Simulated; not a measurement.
## 5-layer F-CC-F chair (AA) in a perpendicular field

Wanted: the out-of-plane response of the 5-layer F-CC-F chair (AA). A positive field points along +c.

Program: an electronic-structure code. Level of theory: plane-wave DFT, PBE-D3(BJ), built-in PAW. Results are calculated unless marked as measured.

**1. Set-up**

The cell holds 20 atoms: 10 F and 10 C. Its edges and angles: a = 2.508 Å, b = 2.508 Å, c = 84.233 Å, α = 90.0°, β = 90.0°, γ = 120.0°. Regions: layer 1: F-CC-F chair, 4 atoms (2 F and 2 C); layer 2: F-CC-F chair, 4 atoms (2 F and 2 C); layer 3: F-CC-F chair, 4 atoms (2 F and 2 C); layer 4: F-CC-F chair, 4 atoms (2 F and 2 C); layer 5: F-CC-F chair, 4 atoms (2 F and 2 C). Vacuum lies along c.

**2. Relaxation**

The starting cell is a guess, so the in-plane lattice and the atoms are relaxed first, with the slab cut off from its images along the normal.

File input.yaml:

```yaml
crystal:
  lattice:
    - [2.508, 0.0, 0.0]
    - [-1.254, 2.1719917127, 0.0]
    - [0.0, 0.0, 84.2333333313]
  atoms:
    - { symbol: F, position: [0.6666666667, 0.3333333333, 0.3419074001] }
    - { symbol: C, position: [0.6666666667, 0.3333333333, 0.3576968738] }
    - { symbol: C, position: [0.3333333333, 0.6666666667, 0.3637119114] }
    - { symbol: F, position: [0.3333333333, 0.6666666667, 0.379501385] }
    - { symbol: F, position: [0.6666666667, 0.3333333333, 0.4115552038] }
    - { symbol: C, position: [0.6666666667, 0.3333333333, 0.4273446775] }
    - { symbol: C, position: [0.3333333333, 0.6666666667, 0.4333597151] }
    - { symbol: F, position: [0.3333333333, 0.6666666667, 0.4491491887] }
    - { symbol: F, position: [0.6666666667, 0.3333333333, 0.4812030075] }
    - { symbol: C, position: [0.6666666667, 0.3333333333, 0.4969924812] }
    - { symbol: C, position: [0.3333333333, 0.6666666667, 0.5030075188] }
    - { symbol: F, position: [0.3333333333, 0.6666666667, 0.5187969925] }
    - { symbol: F, position: [0.6666666667, 0.3333333333, 0.5508508113] }
    - { symbol: C, position: [0.6666666667, 0.3333333333, 0.5666402849] }
    - { symbol: C, position: [0.3333333333, 0.6666666667, 0.5726553225] }
    - { symbol: F, position: [0.3333333333, 0.6666666667, 0.5884447962] }
    - { symbol: F, position: [0.6666666667, 0.3333333333, 0.620498615] }
    - { symbol: C, position: [0.6666666667, 0.3333333333, 0.6362880886] }
    - { symbol: C, position: [0.3333333333, 0.6666666667, 0.6423031262] }
    - { symbol: F, position: [0.3333333333, 0.6666666667, 0.6580925999] }
  periodic: [true, true, false]
kpoints:
  mp_grid: { grid: [18, 18, 1] }
hamiltonian:
  xc: pbe
  dispersion: d3bj
scf:
  occupations: { method: fermi_dirac, width: 0.05 }
  convergence: { dr2_threshold: 1.0e-09 }
relax:
  f_tol: 0.004
  max_steps: 90
  cell: {}
output:
  write_potential: true
  write_density: true
  volumetric_format: npy
```

Launch:

```bash
$ dft run input.yaml --threads 4 --pin off --max-ram 8192MiB --backend cpu --events-out ev --progress --plain --runs-dir out
```

Planned after this: atoms held, field 0, start network; atoms held, field 0.1 V/Å; atoms held, field -0.1 V/Å; atoms held, field 0.2 V/Å; single point, field 0.3 V/Å; response, atoms held. Settings of the main run: cutoff 420 eV, 24×24×1 k-mesh, Fermi-Dirac occupations, smearing width 0.02585 eV, 5 layers, stack 5-layer F-CC-F chair (AA), PAW set soft 2.

Before running: what should come out for the gap without field?

The induced dipole equals that of a perfect conductor 17.20 Å thick, while the outer atoms lie 26.96 Å apart; an out-of-plane ε follows only once a thickness t is chosen, by 1 − 1/ε = 17.20 Å / t. The gap goes from 3.01 eV to 0.23 eV at 0.3 V/Å. In a field the lowest empty level of a wide-gap layer can be a state in the vacuum, whose place depends on the cell. With the field reversed the gap is 2.17 eV at -0.1 V/Å.

| Item | Value |
| --- | --- |
| gap without field | 3.01 eV |
| ionisation energy, upper face | 7.69 eV |
| electron affinity, upper face | 4.68 eV |
| equivalent conductor thickness, atoms held | 17.2 Å |

Semilocal functionals give gaps that are too small, and excitons are not included.

Wall times in the study that this comes from, which may hold more runs than are used here (PBE-D3(BJ), CF, 20 atoms, cutoff 420 eV), all on 4 threads of Arm Neoverse V1, shared host:

| run | k-mesh | runs | wall time |
| --- | --- | --- | --- |
| cell relaxation | 18×18×1 | 1 | 7.6 min |
| SCF, bands and DOS | 24×24×1 | 1 | 76 s |
| SCF and bands | 24×24×1 | 4 | 79 to 82 s each |

[Logs are printed without paths, hosts, clocks, repeated set-up lines and the standing remarks that a program may print on its own settings, such as how far it seeks lower states.]

[Hosts, paths, dates, database ids (printed as entryN), source tags and the programs' standing remarks are cut or masked in the printed files.]

[Maps of the electrostatic potential energy from the program leave out the sawtooth potential of an applied field or a dipole correction, so their vacuum need not be flat; planar profiles and work functions include it.]
